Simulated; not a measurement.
**Computing U for Ti in NaTiO2 in the alpha-NaFeO2 structure**

Aim: a Hubbard U for Ti in NaTiO2 in the alpha-NaFeO2 structure from linear response.

Program: an electronic-structure code. Level of theory: functionals named at each step; plane waves, U on orthogonalised atomic orbitals unless named otherwise, collinear spin, no spin–orbit coupling. Results are calculated unless marked as measured.

### Step 1. Set-up

It takes space group R-3m (No. 166, trigonal). Conventional cell: a = 3.076 Å, b = 3.076 Å, c = 15.732 Å, α = 90.00°, β = 90.00°, γ = 120.00°. Nearest to Na lie 6 O at 2.36 Å. Nearest to Ti lie 6 O at 2.07 Å. Nearest to O lie 3 Ti at 2.07 Å and 3 Na at 2.36 Å. alpha-NaFeO2 prototype, lattice guessed from radii. Farther neighbours and most contacts between anions are not listed.

This cell was built for the study (alpha-NaFeO2 prototype, lattice guessed from radii), not taken from an experiment; the compound need not form in this structure.

The cell was relaxed beforehand under PBEsol with U = 3.6 eV on Ti d, ortho-atomic projectors, D3(BJ) dispersion, from parallel moments.

### Step 2. Choosing the state

The response depends on the magnetic state, so a state is chosen first, with a typed U.

3 starts were run under PBE with U = 3.06 eV on Ti d, ortho-atomic projectors; the lowest per atom is taken, and its run is shown. Energies are taken at zero occupation width.

Input file input.yaml:

```yaml
crystal:
  lattice:
    - [1.53808336, 0.888012842, 5.243877037]
    - [-3.07616672, 1.776025684, 10.487754074]
    - [-1.53808336, -0.888012842, 10.487754074]
  atoms:
    - { symbol: Na, position: [0.0, 0.0, 0.0] }
    - { symbol: Na, position: [0.0, 0.5, 0.0] }
    - { symbol: Ti, position: [0.5, 0.0, 0.5], spin: 1.0 }
    - { symbol: Ti, position: [0.5, 0.5, 0.5], spin: -1.0 }
    - { symbol: O, position: [0.234288775, 0.0, 0.234288775] }
    - { symbol: O, position: [0.234288775, 0.5, 0.234288775] }
    - { symbol: O, position: [0.765711225, 0.0, 0.765711225] }
    - { symbol: O, position: [0.765711225, 0.5, 0.765711225] }
magnetization:
  spin_polarized: true
kpoints:
  mp_grid: { grid: [10, 10, 10] }
hamiltonian:
  xc: pbe
  hubbard:
    sites: [{ species: Ti, l: d, u_eff: 3.06 }]
    projectors: ortho-atomic
scf:
  occupations: { method: fermi_dirac, width: 0.05 }
output:
  eigenvalues: true
```

Launch:

```console
$ dft run input.yaml --threads 4 --pin off --max-ram 8192MiB --backend cpu --events-out ev --progress --plain --runs-dir out
```

Numbers of over 12 decimals in the logs are rounded to 6 here.

The log of the run:

```text
basis.fft_grid_basis auto: the FFT boxes are laid along the combinations [[1, 0, 0], [0, 1, -1], [-2, 0, 1]] of the cell's own vectors, 5.536, 3.076 and 5.328 Å long. The dense box has 40×24×36 points. Along the cell's own vectors, as sized, it would have 40×75×72, 6.25 times as many. basis.fft_grid_basis: typed keeps the cell's own vectors: state it where this run's energies or levels are differenced outside the engine with another run's, or held beside a run that keeps those vectors.
Engine: dft, aarch64-unknown-linux-gnu
Pseudopotentials: kind: paw
Pseudopotential: Na, paw, valence charge 9, recommended cutoff 420 eV (normal), Na.paw
Pseudopotential: Ti, paw, valence charge 12, recommended cutoff 420 eV (normal), Ti.paw
Pseudopotential: O, paw, valence charge 6, recommended cutoff 420 eV (normal), O.paw
Functional definition: PBE
  parameter kappa = 0.804
  parameter beta = 0.066725
  exchange = pbe_x(kappa = kappa, mu = beta*pi^2/3)
  correlation = pbe_c(beta = beta)
Crystal: 8 atoms, lattice volume = 85.947 Å³
Basis set: ecut = 420 eV, 1691 PW (Γ), FFT grids on a1, a2−a3, −2a1+a3
Bands: 42, of which v1, the nominal top of the filled ones, is band 33 counted from 1 (32 counted from 0)
Symmetry: 4 space group operations
Space group: P2/m (ITA 10), of the structure as read, at distance tolerance 4.4e-5 Å
Magnetic group: BNS 10.49 (UNI 56), of the structure as read, at distance tolerance 4.4e-5 Å
k-points: 312 of 1000
Non-local potential: Na, projectors of the file, l = 0: 3, l = 1: 2, l = 2: 1
Non-local potential: Ti, projectors of the file, l = 0: 3, l = 1: 2, l = 2: 3, l = 3: 1
[...]
Absolute magnetization: 1.9893 μB (∫|ρ↑−ρ↓|, with the PAW one-centre terms)
Spin contamination: 0.9925 ħ² per cell (⟨S²⟩ above its minimum at these occupations)
Per-site moments (μB) at R_I (Å): [(-3.555648786596815e-5, 0.974587), (3.555648786596815e-5, 0.974587), (0.688452, 0.853980), (-0.688452, 0.853980), (-0.00499448, 0.853980), (0.00499448, 0.853980), (-0.00499448, 0.853980), (0.00499448, 0.853980)]
Free energy (F): -10246.975881 eV
Harris-Foulkes:  -10246.975881 eV  (|F-HF|=1.01e-8)
Internal energy: -10246.975881 eV  (E = F + TS)
E sigma→0 (E₀):  -10246.975881 eV
Fermi energy:    11.518244 eV
--- Per-component energies (eV) ---
  E_band       = -673.434008
  E_kinetic    = 1497.378682
  E_local      = -5070.676513  (includes V_loc(G=0)·N_el)
  E_nonlocal   = 437.141204
  E_hartree    = 1876.592029
  E_xc         = -574.450616
  E_vxc        = -729.178263  (∫ρ·V_xc dr)
  E_hubbard    = 3.673584  (on-site DFT+U / exact-exchange correction)
  E_vhub       = -0.003200  (the Hubbard potential's part of the band-sum identity)
  E_paw        = -3252.963472  (= ΣΔE_a)
  E_vpaw       = -561.290937  (= ΣTr[D̂ρ^β])
  E_aug_tail   = 0.010177  (compensation charges beyond the density's cutoff)
  E_ewald      = -5163.680954
  E_smearing   = -0.000000  (= −TS)
  E_closure    = 0.000000  (closes the sum)
  Σ components = -10246.975881   (vs F -10246.975881, Δ=0.00e0)
--- Band table (eV; the first three rows and the last of 624) ---
  k-point 0 ↑: bands = [... 29 lower, 7.7908, 8.0079, 8.0216, 10.2542, 12.7055, 12.7891, 13.0755, 13.7154, ... 5 higher]
  k-point 1 ↑: bands = [... 29 lower, 7.5565, 7.8815, 7.8946, 10.3430, 12.7282, 12.8495, 13.1963, 13.6816, ... 5 higher]
  k-point 2 ↑: bands = [... 29 lower, 7.3420, 7.6002, 7.9511, 10.4428, 12.7150, 13.0012, 13.4639, 13.5805, ... 5 higher]
  k-point 311 ↓: bands = [... 29 lower, 7.4427, 7.7446, 7.7485, 10.5006, 12.7770, 12.9409, 13.1679, 13.6511, ... 5 higher]
Occupation matrices written to <dir>
[key lines of the parts left out:]
SCF converged after 20 iterations
Magnetization: 0.0000 μB (33.0000 up, 33.0000 down)
```

Elapsed: 6.1 min, on 4 threads of Arm Neoverse N1, shared host; peak memory 5.2 GiB.

The column dr2 measures how far the density is from self-consistency, as an energy; F and HF (Harris–Foulkes) agree once it is small.

```
                         start  atoms        final state  energy (meV an atom)
                    parallel +      4      ferromagnetic                   1.5
compensated q=(1/2,1/2,1/2) +−      8  antiferromagnetic                   1.3
  compensated q=(0,1/2,1/2) +−      8  antiferromagnetic                   0.0
```

Spin moment in the sphere by atom:

```csv
atom,spin moment in the sphere (μB)
Na1,0.000
Na2,0.000
Ti3,0.688
Ti4,-0.688
O5,-0.005
O6,0.005
O7,-0.005
O8,0.005
```

Spin density of the compensated q=(1/2,1/2,1/2) +− start:

Spin density in the ac plane at fractional y = 0.000, with atoms of Na within 0.2 Å of it.

Values in units of 1e-3 e/Å³, 13 rows by 16 columns, each cell a mean:
```
-0.1  0.2  0.4 -1.5 -7.2 -5.6 -0.8  0.2  0.1 -0.2 -0.4  1.5  7.2  5.6  0.8 -0.2
-0.1 -0.1  0.1  0.6  0.1 -5.7 -6.5 -1.4  0.1  0.1 -0.1 -0.6 -0.1  5.7  6.5  1.4
 2.3 -0.1 -0.2  0.0  0.6  1.8 -3.3 -7.1 -2.3  0.1  0.2  0.0 -0.6 -1.8  3.3  7.1
 7.3  3.5  0.0 -0.4  0.0  0.2  2.8 -0.2 -7.3 -3.5  0.0  0.4  0.0 -0.2 -2.8  0.2
-2.2  6.9  5.0  0.1 -0.6  0.0 -0.2  2.5  2.2 -6.9 -5.0 -0.1  0.6  0.0  0.2 -2.5
-1.2 -2.5  6.0  6.5  0.4 -1.0  0.2 -0.3  1.2  2.5 -6.0 -6.5 -0.4  1.0 -0.2  0.3
 0.2 -0.4 -1.8  4.8  7.5  0.6 -1.9  0.4 -0.2  0.4  1.8 -4.8 -7.5 -0.6  1.9 -0.4
-0.3  0.0 -0.2 -1.0  3.5  7.8  1.2 -3.4  0.3  0.0  0.2  1.0 -3.5 -7.8 -1.2  3.4
 4.2  0.4 -0.1 -0.2 -0.7  2.2  7.2  2.8 -4.2 -0.4  0.1  0.2  0.7 -2.2 -7.2 -2.8
-4.9  2.7  1.2  0.0 -0.1 -0.4  1.3  6.1  4.9 -2.7 -1.2  0.0  0.1  0.4 -1.3 -6.1
-4.9 -6.7  0.0  1.2  0.2 -0.1 -0.2  0.7  4.9  6.7  0.0 -1.2 -0.2  0.1  0.2 -0.7
-0.4 -3.8 -7.6 -2.5  0.7  0.3  0.0 -0.2  0.4  3.8  7.6  2.5 -0.7 -0.3  0.0  0.2
 0.2  0.0 -2.7 -7.8 -4.4  0.0  0.3  0.0 -0.2  0.0  2.7  7.8  4.4  0.0 -0.3  0.0
```
Columns run along a (11.1 Å), rows up along c (10.6 Å). Atoms in or near the plane, at fractional coordinates: Na at (0.00, 0.00), Na at (0.50, 0.00).

### Step 3. PBE

A run without U, to see what the plain functional makes of this start.

Changes to input.yaml since step 2:

```diff
@@ -8,4 +8,4 @@
     - { symbol: Na, position: [0.0, 0.5, 0.0] }
-    - { symbol: Ti, position: [0.5, 0.0, 0.5], spin: 1.0 }
-    - { symbol: Ti, position: [0.5, 0.5, 0.5], spin: -1.0 }
+    - { symbol: Ti, position: [0.5, 0.0, 0.5], spin: 0.8 }
+    - { symbol: Ti, position: [0.5, 0.5, 0.5], spin: -0.8 }
     - { symbol: O, position: [0.234288775, 0.0, 0.234288775] }
@@ -20,5 +20,2 @@
   xc: pbe
-  hubbard:
-    sites: [{ species: Ti, l: d, u_eff: 3.06 }]
-    projectors: ortho-atomic
 scf:
```

The log of the run:

```text
[...]
Crystal: 8 atoms, lattice volume = 85.947 Å³
Basis set: ecut = 420 eV, 1691 PW (Γ), FFT grids on a1, a2−a3, −2a1+a3
Bands: 42, of which v1, the nominal top of the filled ones, is band 33 counted from 1 (32 counted from 0)
Symmetry: 4 space group operations
[...]
k-points: 312 of 1000
[...]
Starting moments: Σ|m| = 1.6 μB on 2 of 8 sites
[...]
SCF iter   1: F=—  HF=-10252.059236 eV  |F-HF|=—  |Δ(HF+E_count)|=         —  Δρ=3.76e-2 (↑3.76e-2 ↓3.76e-2)  dr2=2.46e0  dr2_m=1.89e-1  M=0.000 μB ∫|m|=0.717 μB  β_m=0.30  ethr=3.10e-3  ⟨swp⟩=6.1  Hψ=50599  notcnv=0
[...]
SCF iter  12: F=-10251.294743 eV  HF=-10251.294743 eV  |F-HF|=9.55e-10  |Δ(HF+E_count)|=   1.19e-8  Δρ=1.08e-6 (↑1.08e-6 ↓1.08e-6)  dr2=7.88e-9  dr2_m=5.90e-11  M=0.000 μB ∫|m|=0.845 μB  ethr=8.73e-11  ⟨swp⟩=2.0  Hψ=37106  notcnv=0
SCF 1 converged in 12 iterations: F = -10251.294743 eV  dr2 = 7.88e-9
[...]
SCF 2 converged in 7 iterations: F = -10251.397600 eV  dr2 = 2.81e-9
[...]
this SCF's setup event announced max_iter 4: a cap that the engine derives, which gives way to 181 iterations because this look along open shells stands lower than the state that it set out from. From here on the SCF can send more iterations than it announced.
[...]
SCF 3 converged in 8 iterations: F = -10251.397600 eV  dr2 = 4.27e-9
[...]
SCF 4 converged in 2 iterations: F = -10251.397600 eV  dr2 = 1.11e-9
WARN: the starting moments were not kept: 1 of 2 ended reversed and 1 kept their direction, counting a site from 0.1 of the cell's largest site moment. The largest reversed, site 2 (counted from 0, in the order of the report's site_moments_mub), started with +0.8 μB and closes at -6.6e-1 μB in its sphere. The starting moments cancel, and the net magnetisation is 2.0e0 μB in size, over 0.1 of its absolute magnetisatio [...]
SCF converged after 2 iterations
Magnetization: -1.9823 μB (32.0088 up, 33.9912 down)
Absolute magnetization: 2.0594 μB (∫|ρ↑−ρ↓|, with the PAW one-centre terms)
[...]
Per-site moments (μB) at R_I (Å): [(-0.00207767, 0.974587), (-0.00207768, 0.974587), (-0.655183, 0.853980), (-0.655191, 0.853980), (-0.00685225, 0.853980), (-0.00685197, 0.853980), (-0.00685225, 0.853980), (-0.00685197, 0.853980)]
Free energy (F): -10251.397600 eV
[...]
Internal energy: -10251.373369 eV  (E = F + TS)
E sigma→0 (E₀):  -10251.385485 eV
Entropy (-TS):   -0.024231 eV (-3.029 meV/atom)
Fermi energy:    11.709363 eV
[...]
--- Band table (eV; the first three rows and the last of 624) ---
  k-point 0 ↑: bands = [... 29 lower, 7.6336, 7.8465, 7.8467, 11.7381, 12.4422, 12.4466, 13.3642, 13.5418, ... 5 higher]
  k-point 1 ↑: bands = [... 29 lower, 7.4013, 7.7147, 7.7228, 11.9560, 12.4388, 12.6032, 13.3914, 13.3995, ... 5 higher]
  k-point 2 ↑: bands = [... 29 lower, 7.1873, 7.4217, 7.7775, 12.3743, 12.4445, 12.9541, 13.0742, 13.4356, ... 5 higher]
  k-point 311 ↓: bands = [... 29 lower, 7.1880, 7.5388, 7.5388, 11.3048, 11.3048, 12.1926, 12.1926, 12.4582, ... 5 higher]
```

Wall time 18 min (4 threads); peak memory 5.3 GiB.

Numbers from this step:

```
magnetization  : -1.982 μB
final state    : ferromagnetic
largest moment : 0.655 μB
```

### Step 4. A changed input

The input is changed on purpose, to see how the run answers a poor choice.

Changes to input.yaml since step 3:

```diff
@@ -15,3 +15,3 @@
 magnetization:
-  spin_polarized: true
+  spin_polarized: many
 kpoints:
@@ -22,2 +22,3 @@
   occupations: { method: fermi_dirac, width: 0.05 }
+  max_iter: 60
 output:
```

The log of the run:

```text
Error: YAML parse error: error: line 16 column 19: invalid boolean (strict mode expects true/false)
  --> <input>:16:19
   |
14 |     - { symbol: O, position: [0.765711225, 0.5, 0.765711225] }
15 | magnetization:
16 |   spin_polarized: many
   |                   ^ invalid boolean (strict mode expects true/false)
17 | kpoints:
18 |   mp_grid: { grid: [10, 10, 10] }
   |
```

The job ended after 0.05 s (4 threads; peak memory 0.02 GiB).

The input was rejected at the start.

The program's message: “Error: YAML parse error: error: line 16 column 19: invalid boolean (strict mode expects true/false)”

The change that led to it: magnetization.spin_polarized = "many".

(Continued in part 2 of 2.)

[Logs and program files are shortened in this print: banners, set-up blocks, solver, clock and traceback lines can be left out without a mark of their own.]

[Logs are printed without paths, hosts, clocks, repeated set-up lines and the standing remarks that a program may print on its own settings, such as how far it seeks lower states.]

[Hosts, paths, dates, database ids (printed as entryN), source tags and the programs' standing remarks are cut or masked in the printed files.]

[Where a cell is said to come from a database of computed structures, the database is the Materials Project.]
